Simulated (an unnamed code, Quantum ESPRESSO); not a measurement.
# Thickness dependence of honeycomb InAs, part 6 of 7

What does each added layer of honeycomb InAs bring in screening, and what does it do to the gap?

Quantum ESPRESSO 7.5; plane-wave DFT, PBE, SG15 norm-conserving pseudopotentials; geometry by the unnamed code with PAW datasets.

So far. Step 13 (Potential by pp.x, 2 layers): The slope in the vacuum is 0.100 eV/Å for an applied 0.10 V/Å, as it should be. Step 14 (Bands along a path, 2 layers: no field): By band count these two levels touch or overlap: there is no gap, and they are no band edges.

## 16. Geometry from the unnamed code, 3 layers

Level of this step: plane-wave DFT, PBE-D3(BJ), unnamed-code PAW (unnamed code).

System of this step: honeycomb InAs, 3 layers, AA' stacking. The cell holds 6 atoms: 3 As and 3 In. Cell: a = 4.360 Å, b = 4.360 Å, c = 25.580 Å, α = 90.0°, β = 90.0°, γ = 120.0°. It derives from InAs. Vacuum lies along c.

input.yaml

```yaml
crystal:
  lattice:
    - [4.36, 0.0, 0.0]
    - [-2.18, 3.7758707605, 0.0]
    - [0.0, 0.0, 25.58]
  atoms:
    - { symbol: As, position: [0.6666666667, 0.3333333333, 0.3322908522] }
    - { symbol: In, position: [0.3333333333, 0.6666666667, 0.3580922596] }
    - { symbol: As, position: [0.3333333333, 0.6666666667, 0.4870992963] }
    - { symbol: In, position: [0.6666666667, 0.3333333333, 0.5129007037] }
    - { symbol: As, position: [0.6666666667, 0.3333333333, 0.6419077404] }
    - { symbol: In, position: [0.3333333333, 0.6666666667, 0.6677091478] }
kpoints:
  mp_grid: { grid: [6, 6, 1] }
hamiltonian:
  xc: pbe
  dispersion: d3bj
scf:
  occupations: { method: fermi_dirac, width: 0.05 }
  convergence: { dr2_threshold: 1.0e-08 }
efield:
  axis: 3
  dipole_correction: true
  ramp_position: 0.97
  ramp_width: 0.04
relax:
  f_tol: 0.01
  cell: { fix: [c, alpha, beta] }
output:
  write_potential: true
  write_density: true
  volumetric_format: npy
```

Started as:

```
$ dft run input.yaml --threads 4 --pin off --max-ram 8192MiB --backend cpu --events-out ev --progress --plain --runs-dir out
```

Numbers of over 12 decimals in the logs are rounded to 6 here.

Log:

```text
[...]
Crystal: 6 atoms, lattice volume = 421.118 Å³
Basis set: ecut = 420 eV, 8335 PW (Γ), exchange–correlation on 60×60×360 points (8 copies of the dense FFT grid, shifted against one another)
Bands: 51, of which v1, the nominal top of the filled ones, is band 42 counted from 1 (41 counted from 0)
Symmetry: 6 space group operations
[...]
k-points: 7 of 36 (time reversal used)
[...]
SCF iter   1: F=—  HF=-31362.842357 eV  |F-HF|=—  |Δ(HF+E_count)|=         —  Δρ=3.02e-3  dr2=1.07e0  ethr=1.77e-3  p=0.140 e·Å  D=6.03e-2 V/Å  ΔV_dip=-1.54 eV  dr2_dipole=6.12e-1  V_vac-E_F(+/−)=3.78/5.32 eV  ⟨swp⟩=7.3  Hψ=1476  notcnv=0  defer=1
[...]
SCF iter  12: F=-31362.748059 eV  HF=-31362.748059 eV  |F-HF|=6.72e-9  |Δ(HF+E_count)|=   9.02e-9  Δρ=8.48e-7  dr2=8.21e-9  ethr=1.19e-11  p=0.220 e·Å  D=9.45e-2 V/Å  ΔV_dip=-2.42 eV  dr2_dipole=1.26e-9  V_vac-E_F(+/−)=3.12/5.54 eV  ⟨swp⟩=7.0  Hψ=2340  notcnv=0
SCF 1 converged in 12 iterations: F = -31362.748059 eV  dr2 = 8.21e-9
[...]
relax step   1: F+E_penalty+E_count = -31362.74805924 eV  Δ(F+E_penalty+E_count) = +0.000e0 eV  max|allowed force component| = 5.911e-1 eV/Å  Δτ_max = 0.0000 Å  P = -0.348 GPa  Ω = 421.118 Å³  fix = [c, alpha, beta]  reactions: c -1.075 GPa  (12 SCF iters, accepted)
Crystal: 6 atoms, lattice volume = 417.924 Å³
Basis set: ecut = 420 eV, 8203 PW (Γ), exchange–correlation on 60×60×360 points (8 copies of the dense FFT grid, shifted against one another)
[...]
SCF iter   9: F=-31362.934787 eV  HF=-31362.934787 eV  |F-HF|=4.87e-9  |Δ(HF+E_count)|=   2.85e-8  Δρ=5.87e-7  dr2=3.05e-9  ethr=1.19e-11  p=0.229 e·Å  D=9.93e-2 V/Å  ΔV_dip=-2.54 eV  dr2_dipole=1.43e-10  V_vac-E_F(+/−)=3.10/5.64 eV  ⟨swp⟩=8.4  Hψ=2177  notcnv=0
SCF 2 converged in 9 iterations: F = -31362.934787 eV  dr2 = 3.05e-9
relax step   2: F+E_penalty+E_count = -31362.93478731 eV  Δ(F+E_penalty+E_count) = -1.867e-1 eV  max|allowed force component| = 3.677e-1 eV/Å  Δτ_max = 0.1944 Å  P = -0.459 GPa  Ω = 417.924 Å³  energy of the carried Pulay correction = +2.596e-4 eV  fix = [c, alpha, beta]  reactions: c -1.130 GPa  (9 SCF iters, accepted)
Crystal: 6 atoms, lattice volume = 414.427 Å³
Basis set: ecut = 420 eV, 8095 PW (Γ), exchange–correlation on 60×60×360 points (8 copies of the dense FFT grid, shifted against one another)
[...]
SCF iter  10: F=-31363.052184 eV  HF=-31363.052184 eV  |F-HF|=7.28e-11  |Δ(HF+E_count)|=   1.53e-8  Δρ=6.64e-7  dr2=4.77e-9  ethr=1.19e-11  p=0.225 e·Å  D=9.82e-2 V/Å  ΔV_dip=-2.51 eV  dr2_dipole=1.55e-9  V_vac-E_F(+/−)=3.17/5.68 eV  ⟨swp⟩=8.7  Hψ=2273  notcnv=0
SCF 3 converged in 10 iterations: F = -31363.052184 eV  dr2 = 4.77e-9
relax step   3: F+E_penalty+E_count = -31363.05218398 eV  Δ(F+E_penalty+E_count) = -1.174e-1 eV  max|allowed force component| = 1.449e-1 eV/Å  Δτ_max = 0.1913 Å  P = -0.302 GPa  Ω = 414.427 Å³  energy of the carried Pulay correction = +5.461e-4 eV  fix = [c, alpha, beta]  reactions: c -0.693 GPa  (10 SCF iters, accepted)
[...]
relax step   4: F+E_penalty+E_count = -31363.07219350 eV  Δ(F+E_penalty+E_count) = -2.001e-2 eV  max|allowed force component| = 3.263e-1 eV/Å  Δτ_max = 0.1952 Å  P = +0.291 GPa  Ω = 413.948 Å³  energy of the carried Pulay correction = +5.856e-4 eV  fix = [c, alpha, beta]  reactions: c +0.438 GPa  (9 SCF iters, accepted)
[...]
relax step   5: F+E_penalty+E_count = -31363.09316332 eV  Δ(F+E_penalty+E_count) = -2.097e-2 eV  max|allowed force component| = 1.408e-1 eV/Å  Δτ_max = 0.0670 Å  P = +0.061 GPa  Ω = 418.287 Å³  energy of the carried Pulay correction = +2.300e-4 eV  fix = [c, alpha, beta]  reactions: c -0.119 GPa  (8 SCF iters, accepted)
[...]
relax step   6: F+E_penalty+E_count = -31363.09603997 eV  Δ(F+E_penalty+E_count) = -2.877e-3 eV  max|allowed force component| = 1.292e-1 eV/Å  Δτ_max = 0.0822 Å  P = +0.065 GPa  Ω = 422.498 Å³  energy of the carried Pulay correction = -1.115e-4 eV  fix = [c, alpha, beta]  reactions: c -0.012 GPa  (8 SCF iters, accepted)
[...]
relax step   7: F+E_penalty+E_count = -31363.09824067 eV  Δ(F+E_penalty+E_count) = -2.201e-3 eV  max|allowed force component| = 8.346e-3 eV/Å  Δτ_max = 0.0256 Å  P = -0.014 GPa  Ω = 423.151 Å³  energy of the carried Pulay correction = -1.642e-4 eV  fix = [c, alpha, beta]  reactions: c -0.003 GPa  (8 SCF iters, accepted)
[...]
SCF iter   3: F=-31363.098406 eV  HF=-31363.098405 eV  |F-HF|=3.56e-7  |Δ(HF+E_count)|=   3.65e-7  Δρ=4.29e-7  dr2=7.51e-10  ethr=1.19e-11  p=0.223 e·Å  D=9.53e-2 V/Å  ΔV_dip=-2.44 eV  dr2_dipole=1.06e-10  V_vac-E_F(+/−)=3.15/5.59 eV  ⟨swp⟩=11.0  Hψ=2568  notcnv=0
SCF 8 converged in 3 iterations: F = -31363.098406 eV  dr2 = 7.51e-10
relax step   8: F+E_penalty+E_count = -31363.09840583 eV  Δ(F+E_penalty+E_count) = -1.652e-4 eV  max|allowed force component| = 8.352e-3 eV/Å  Δτ_max = 0.0000 Å  P = -0.014 GPa  Ω = 423.151 Å³  fix = [c, alpha, beta]  reactions: c -0.003 GPa  stress off target by 2.01e-2 GPa on what of the cell is left free  SCF on the basis re-selected at this cell (its energy is not comparable with the rows above)  (3 SCF iters)
[...]
WARN: The input density's exchange-correlation potential varies sharply where the density is thin. Do not read a vacuum level from v_tot or v_xc, or from such a field of the output density. On a cell that repeats whose density bears no net charge and no dipole along the vacuum's axis use v_es (v_loc + v_h of the components); under efield.dipole_correction with no amplitude use v_es + v_field, which holds any external [...]
SCF converged after 3 iterations
Free energy (F): -31363.098406 eV
[...]
Internal energy: -31363.081569 eV  (E = F + TS)
E sigma→0 (E₀):  -31363.089988 eV
Entropy (-TS):   -0.016836 eV (-2.806 meV/atom)
Fermi energy:    0.502845 eV
Dipole field:    D = 0.095270 V/Å  (p = 0.222787 e·Å, saw-weighted, corrected)
Work function:   Φ+ = 3.1494 eV   Φ− = 5.5864 eV
[...]
--- Forces (eV/Å), atoms counted from 1 ---
  atom   1  As     0.00000000     0.00000000     0.00732999
  atom   2  In    -0.00000000    -0.00000000    -0.00611155
  atom   3  As     0.00000000    -0.00000000     0.00191083
  atom   4  In     0.00000000     0.00000000    -0.00835252
  atom   5  As     0.00000000     0.00000000     0.00723676
  atom   6  In     0.00000000    -0.00000000    -0.00201394
  max |Σ_I F_I| component: 4.44e-7 eV/Å
--- Stress (GPa, compression-positive) ---
       -0.020097      -0.000000       0.000000
        0.000000      -0.020097      -0.000000
        0.000000      -0.000000      -0.002680
  P = ⅓ Tr σ = -0.0143 GPa (-0.143 kbar)
--- Band table (eV; the first three rows and the last of 7) ---
  k-point 0: bands = [... 38 lower, -0.4123, -0.4123, 0.1659, 0.6258, 0.6258, 0.9833, 1.5037, 2.0985, ... 5 higher]
  k-point 1: bands = [... 38 lower, -0.9434, -0.7672, 0.1246, 0.2783, 0.9376, 1.5898, 2.4641, 2.8020, ... 5 higher]
  k-point 2: bands = [... 38 lower, -1.3256, -1.3150, -0.2703, 0.2229, 0.6170, 1.6061, 2.2888, 2.8664, ... 5 higher]
  k-point 6: bands = [... 38 lower, -1.9456, -1.7711, -1.2942, 0.3327, 0.7920, 3.0385, 3.4762, 3.7614, ... 5 higher]
--- Relaxed structure (7 steps of the walk, 7 accepted, 1 SCFs on fresh bases) ---
[...]
cell:  # Å, volume = 423.1512 Å³
    - [4.370511, 0.0, 0]
    - [-2.185255, 3.784974, 0]
    - [0, 0, 25.58]
  atoms:
    - { symbol: As, position: [0.666667, 0.333333, 0.346347] }
    - { symbol: In, position: [0.333333, 0.666667, 0.378121] }
    - { symbol: As, position: [0.333333, 0.666667, 0.486479] }
    - { symbol: In, position: [0.666667, 0.333333, 0.515100] }
    - { symbol: As, position: [0.666667, 0.333333, 0.624258] }
    - { symbol: In, position: [0.333333, 0.666667, 0.649695] }
```

Run time: 34 s. Hardware: 4 threads of Arm Neoverse V1, shared host; peak memory 0.81 GiB.

The steps of the relaxation:

| step | energy less that of the first step (eV) | largest force component (eV/Å) | pressure (GPa) | volume (Å³) |
| --- | --- | --- | --- | --- |
| 1 | 0.0000 | 0.5911 | -0.35 | 421.12 |
| 2 | -0.1867 | 0.3677 | -0.46 | 417.92 |
| 3 | -0.3041 | 0.1449 | -0.30 | 414.43 |
| 4 | -0.3241 | 0.3263 | 0.29 | 413.95 |
| 5 | -0.3451 | 0.1408 | 0.06 | 418.29 |
| 6 | -0.3480 | 0.1292 | 0.07 | 422.50 |
| 7 | -0.3502 | 0.0083 | -0.01 | 423.15 |
| 8* | -0.3503 | 0.0084 | -0.01 | 423.15 |

Relaxation steps marked * repeat the geometry before them on a plane-wave basis chosen anew for their cell, so energy and pressure can jump there.

| cell as run | before | after | change |
| --- | --- | --- | --- |
| a (Å) | 4.360 | 4.371 | +0.2 % |
| b (Å) | 4.360 | 4.371 | +0.2 % |

The atoms that moved most (Å, along periodic axes as changes of fractional coordinates times the final cell, across vacuum about the mean position):

| atom | dx | dy | dz | length |
| --- | --- | --- | --- | --- |
| In2 | 0.000 | 0.000 | 0.512 | 0.512 |
| In6 | 0.000 | 0.000 | -0.461 | 0.461 |
| As5 | 0.000 | 0.000 | -0.451 | 0.451 |
| As1 | 0.000 | 0.000 | 0.360 | 0.360 |
| In4 | 0.000 | 0.000 | 0.056 | 0.056 |
| As3 | 0.000 | 0.000 | -0.016 | 0.016 |

The relaxed structure:

```xyz
6
Lattice="4.3705 0.0000 0.0000 -2.1853 3.7850 0.0000 0.0000 0.0000 25.5800" Properties=species:S:1:pos:R:3
As    2.1853    1.2617    8.8595
In    0.0000    2.5233    9.6723
As    0.0000    2.5233   12.4441
In    2.1853    1.2617   13.1763
As    2.1853    1.2617   15.9685
In    0.0000    2.5233   16.6192
```

Read from the output:

| Property | Result |
| --- | --- |
| free energy | -31363.0984 eV |
| energy at zero smearing | -31363.0900 eV |
| smearing term TS | 0.01684 eV |
| Fermi energy | 0.5028 eV |
| work function of the upper face | 3.149 eV |
| work function of the lower face | 5.586 eV |
| dipole along the normal | 0.2228 e·Å |

## 17. SCF with pw.x, 3 layers: no field

Level of this step: plane-wave DFT, PBE, SG15 norm-conserving pseudopotentials (Quantum ESPRESSO 7.5).

n3.f0.in

```
&control
  prefix = 'n3.f0'
  outdir = './out'
  pseudo_dir = './pseudo'
  calculation = 'scf'
  tprnfor = .true.
  tefield = .true.
  dipfield = .true.
/
&system
  ibrav = 0
  nat = 6
  ntyp = 2
  ecutwfc = 60
  ecutrho = 240
  occupations = 'smearing'
  smearing = 'fd'
  degauss = 0.004
  edir = 3
  emaxpos = 0.97
  eopreg = 0.04
  eamp = 0.0
  nbnd = 31
/
&electrons
  conv_thr = 1e-09
  mixing_beta = 0.4
  electron_maxstep = 120
  mixing_mode = 'plain'
/
ATOMIC_SPECIES
  As  74.9216  As_ONCV_PBE-1.2.upf
  In  114.8180  In_ONCV_PBE-1.2.upf
CELL_PARAMETERS angstrom
  4.37051097342361 0.00000000000000 0.00000000000000
  -2.18525548671180 3.78497353050350 -0.00000000000000
  0.00000000000000 -0.00000000000000 25.58000000000000
ATOMIC_POSITIONS crystal
  As  0.666666666667 0.333333333333 0.346346590463
  In  0.333333333333 0.666666666667 0.378121018472
  As  0.333333333333 0.666666666667 0.486478913864
  In  0.666666666667 0.333333333333 0.515100132878
  As  0.666666666667 0.333333333333 0.624257983735
  In  0.333333333333 0.666666666667 0.649695360588
K_POINTS automatic
  6 6 1 0 0 0
```

Started as:

```
$ OMP_NUM_THREADS=1 mpirun -n 4 pw.x -nk 2 -in n3.f0.in > n3.f0.out
```

Log:

```text
[banner, memory and clock lines left out]
Program PWSCF v.7.5 starts
[...]
number of electrons       =        54.00
     number of Kohn-Sham states=           31
     kinetic-energy cutoff     =      60.0000  Ry
     charge density cutoff     =     240.0000  Ry
[...]
number of k points=    20  Fermi-Dirac smearing, width (Ry)=  0.0040
[...]
Dense  grid:   179429 G-vectors     FFT dimensions: (  45,  45, 240)
[...]
negative rho (up, down):  5.799E-04 0.000E+00
[...]
Starting wfcs are random
[...]
negative rho (up, down):  6.448E-06 0.000E+00
[...]
estimated scf accuracy    <       1.14177507 Ry
[...]
negative rho (up, down):  1.073E-06 0.000E+00
[...]
estimated scf accuracy    <     229.22468112 Ry
[...]
negative rho (up, down):  5.566E-07 0.000E+00
[...]
estimated scf accuracy    <       0.26487358 Ry
[...]
negative rho (up, down):  1.656E-07 0.000E+00
[...]
estimated scf accuracy    <       0.51987484 Ry
[...]
negative rho (up, down):  5.585E-08 0.000E+00
[...]
estimated scf accuracy    <       0.10844002 Ry
[...]
negative rho (up, down):  2.156E-08 0.000E+00
[...]
estimated scf accuracy    <       0.01703704 Ry
[...]
estimated scf accuracy    <       0.02244021 Ry
[...]
estimated scf accuracy    <       0.00762150 Ry
[...]
estimated scf accuracy    <       0.00133479 Ry
[...]
estimated scf accuracy    <       0.00115085 Ry
[...]
negative rho (up, down):  8.630E-08 0.000E+00
[...]
estimated scf accuracy    <       0.00011371 Ry
[...]
estimated scf accuracy    <       0.00000499 Ry
[...]
estimated scf accuracy    <       0.00001031 Ry
[...]
estimated scf accuracy    <       0.00000013 Ry
[...]
Total length         46.4056 bohr
[...]
estimated scf accuracy    <          6.7E-09 Ry
[...]
Computed dipole along edir(3) :
        Dipole                0.4201 Ry au,          1.0677 Debye
        Dipole field          0.0018 Ry au,
        Potential amp.       -0.1716 Ry
        Total length         46.4056 bohr
[...]
the Fermi energy is     0.2439 ev
!    total energy              =    -351.78447102 Ry
     estimated scf accuracy    <          9.1E-10 Ry
     smearing contrib. (-TS)   =      -0.00153563 Ry
     internal energy E=F+TS    =    -351.78293540 Ry
[...]
one-electron contribution =   -1972.75086176 Ry
     hartree contribution      =     999.78766740 Ry
     xc contribution           =     -51.30213725 Ry
     ewald contribution        =     672.48161968 Ry
     electric field correction =       0.00077654 Ry
     convergence has been achieved in  16 iterations
[...]
Total force =     0.006813     Total SCF correction =     0.000094
[...]
```

This step gave:

```
free energy                          : -4786.2716 eV
energy at zero smearing              : -4786.2611 eV
Fermi energy                         : 0.2439 eV
dipole along the normal              : 0.2223 e·Å
valence top, on the run's zero       : 0.3653 eV
conduction bottom, on the run's zero : 0.3112 eV
```

By band count these two levels touch or overlap: there is no gap, and they are no band edges.

## 18. Potential by pp.x, 3 layers

n3.f0.pot.in

```
&inputpp
  prefix = 'n3.f0'
  outdir = './out'
  filplot = 'n3.f0.pot.dat'
  plot_num = 11
/
```

Started as:

```
$ OMP_NUM_THREADS=1 mpirun -n 4 pp.x -in n3.f0.pot.in > n3.f0.pot.out
```

This step gave:

```
slope of the potential above                                          : 1.84e-4 eV/Å
upper vacuum line continued to the top atoms, over the Fermi level    : 3.148 eV
work function of the lower face                                       : 5.580 eV
slope of the potential below                                          : -2.97e-5 eV/Å
lower vacuum line continued to the bottom atoms, over the Fermi level : 5.580 eV
```

## 19. Ground state, 3 layers: field 0.1 V/Å

n3.f1.in, as its differences from the input of step 17:

```diff
@@ -1,3 +1,3 @@
 &control
-  prefix = 'n3.f0'
+  prefix = 'n3.f1'
   outdir = './out'
@@ -21,3 +21,3 @@
   eopreg = 0.04
-  eamp = 0.0
+  eamp = 0.00194469
   nbnd = 31
@@ -29,2 +29,3 @@
   mixing_mode = 'plain'
+  startingpot = 'file'
 /
```

Started as:

```
$ cp -r out/n3.f0.save out/n3.f1.save
$ OMP_NUM_THREADS=1 mpirun -n 4 pw.x -nk 2 -in n3.f1.in > n3.f1.out
```

Log:

```text
[banner, memory and clock lines left out]
Program PWSCF v.7.5 starts
[...]
number of electrons       =        54.00
     number of Kohn-Sham states=           31
     kinetic-energy cutoff     =      60.0000  Ry
     charge density cutoff     =     240.0000  Ry
[...]
number of k points=    20  Fermi-Dirac smearing, width (Ry)=  0.0040
[...]
Dense  grid:   179429 G-vectors     FFT dimensions: (  45,  45, 240)
     The initial density is read from file :
[...]
Starting wfcs are random
[...]
estimated scf accuracy    <       0.30991561 Ry
[...]
estimated scf accuracy    <      96.90985297 Ry
[...]
estimated scf accuracy    <       0.02285164 Ry
[...]
estimated scf accuracy    <       0.02048068 Ry
[...]
estimated scf accuracy    <       0.00453966 Ry
[...]
estimated scf accuracy    <       0.00392419 Ry
[...]
estimated scf accuracy    <       0.00178990 Ry
[...]
estimated scf accuracy    <       0.00101219 Ry
[...]
estimated scf accuracy    <       0.00028699 Ry
[...]
estimated scf accuracy    <       0.00012279 Ry
[...]
estimated scf accuracy    <       0.00000073 Ry
[...]
estimated scf accuracy    <       0.00000028 Ry
[...]
estimated scf accuracy    <       0.00000016 Ry
[...]
estimated scf accuracy    <          9.3E-09 Ry
[...]
Computed dipole along edir(3) :
        Dipole                0.6052 Ry au,          1.5382 Debye
        Dipole field          0.0027 Ry au,
        E field amplitude [Ha a.u.]:  1.9447E-03
        Potential amp.       -0.0667 Ry
        Total length         46.4056 bohr
[...]
the Fermi energy is     0.2678 ev
!    total energy              =    -351.78646470 Ry
     estimated scf accuracy    <          2.9E-10 Ry
     smearing contrib. (-TS)   =      -0.00147912 Ry
     internal energy E=F+TS    =    -351.78498558 Ry
[...]
one-electron contribution =   -1972.73530732 Ry
     hartree contribution      =     999.77281488 Ry
     xc contribution           =     -51.30337072 Ry
     ewald contribution        =     672.48161968 Ry
     electric field correction =      -0.00074209 Ry
     convergence has been achieved in  15 iterations
[...]
Total force =     0.007003     Total SCF correction =     0.000040
[...]
```

Numbers from this step:

| Quantity | Value |
| --- | --- |
| free energy | -4786.2987 eV |
| energy at zero smearing | -4786.2886 eV |
| Fermi energy | 0.2678 eV |
| dipole along the normal | 0.3202 e·Å |
| valence top, on the run's zero | 0.3888 eV |
| conduction bottom, on the run's zero | 0.3350 eV |

By band count these two levels touch or overlap: there is no gap, and they are no band edges.

## 20. Electrostatic potential, 3 layers

n3.f1.pot.in

```
&inputpp
  prefix = 'n3.f1'
  outdir = './out'
  filplot = 'n3.f1.pot.dat'
  plot_num = 11
/
```

Started as:

```
$ OMP_NUM_THREADS=1 mpirun -n 4 pp.x -in n3.f1.pot.in > n3.f1.pot.out
```

Numbers from this step:

- slope of the potential above: 0.1001 eV/Å
- upper vacuum line continued to the top atoms, over the Fermi level: 2.982 eV
- slope of the potential below: 0.09996 eV/Å
- lower vacuum line continued to the bottom atoms, over the Fermi level: 5.709 eV

The slope in the vacuum is 0.100 eV/Å for an applied 0.10 V/Å, as it should be.

(Continued in part 7 of 7.)

[Logs are printed without paths, hosts, clocks, repeated set-up lines and the standing remarks that a program may print on its own settings, such as how far it seeks lower states.]

[Hosts, paths, dates, database ids (printed as entryN), source tags and the programs' standing remarks are cut or masked in the printed files.]

[Maps of the electrostatic potential energy from the unnamed code leave out the sawtooth potential of an applied field or a dipole correction, so their vacuum need not be flat; planar profiles and work functions include it.]
